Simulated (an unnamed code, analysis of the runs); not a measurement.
## (CH2)2 chain with amine ends, between Au electrodes: current against bias, fitted and tested on a withheld row

System: (CH2)2 chain with amine ends, between Au electrodes, 74 Au, 2 N, 2 C and 8 H in the cell. Electrodes: Au; the apex atoms were set 7.463 Å apart; the free molecule is NCCN. Cell as run: a = 8.825, b = 8.825, c = 28.742 Å, angles 90.0, 90.0, 60.0°, 86 atoms. From the study “A homologous series of junctions, from (CH2)2 chain with amine ends, between Au (111) faces with adatoms”.

Method: DFT PBE, plane waves, PAW; relaxation of a junction, electrodes held but for their tips; Landauer integrals over the computed T(E), interpolated linearly between its energies (unnamed code). The program's warnings: lead step over 25 meV and xc potential rough in thin density. Semilocal functionals put a molecule's frontier levels too near the Fermi level, so conductances off resonance usually come out too high. The mesh of 4 × 4 points across the current is coarse: where the lead's channel count steps, T(E) can show bumps that belong to the mesh. The free region is short: held atoms still bear up to 0.5 eV/Å after a relaxation. Spin-orbit coupling is left out, which matters for the bands of heavy atoms.

Current from the zero-bias T(E). The two levels move by half the bias each and T(E) is held rigid.

Results; the value marked ? is withheld:

| bias (V) | current (μA) |
| --- | --- |
| 0 | 0.0000 |
| 0.1 | 0.0892 |
| 0.2 | ? |
| 0.3 | 0.2760 |
| 0.4 | 0.3804 |
| 0.5 | 0.4849 |
| 0.6 | 0.5720 |
| 0.7 | 0.6450 |
| 0.8 | 0.7158 |

**Question.** Fit the rows given and predict the current at bias = 0.2 V.

**Law.** With a transmission fixed at zero bias and a window split evenly, the current is odd in the bias: the first term is the conductance and the next ones follow the change of the transmission across the window. In symbols, I = c1 V + c3 V³ + c5 V⁵, with current in μA.

**Fit.** Least squares on 7 rows gives c1 = 0.918761, c3 = 0.261623 and c5 = -0.476457.

| bias (V) | computed | fit | computed − fit |
| --- | --- | --- | --- |
| 0.1 | 0.0892 | 0.09213 | -0.00293 |
| 0.3 | 0.2760 | 0.28153 | -0.00553 |
| 0.4 | 0.3804 | 0.37937 | 0.00103 |
| 0.5 | 0.4849 | 0.47719 | 0.00771 |
| 0.6 | 0.5720 | 0.57072 | 0.00128 |
| 0.7 | 0.6450 | 0.65279 | -0.00779 |
| 0.8 | 0.7158 | 0.71283 | 0.00297 |

In this fit the linear term is a conductance of 0.0119 G₀ (G₀ = 77.48 μS).

**Prediction.** At bias = 0.2 V the law predicts 0.18569 μA. The computed value is 0.1802 μA, 0.00549 below the prediction (3.0 % of it). The row lies between fitted rows, so this is an interpolation. The miss is about equal to the rms residual of the fit, 0.00494.

Run time: 4.4 min on 1 × NVIDIA GB200 (shared by up to 2 runs) with 16 threads of Arm Neoverse V2, shared host (unnamed code, SCF, transmission and DOS, PBE, H4Au37CN, 86 atoms, k-mesh 4×4×1, cutoff 420 eV).

[Hosts, paths, dates, database ids (printed as entryN), source tags and the programs' standing remarks are cut or masked in the printed files.]
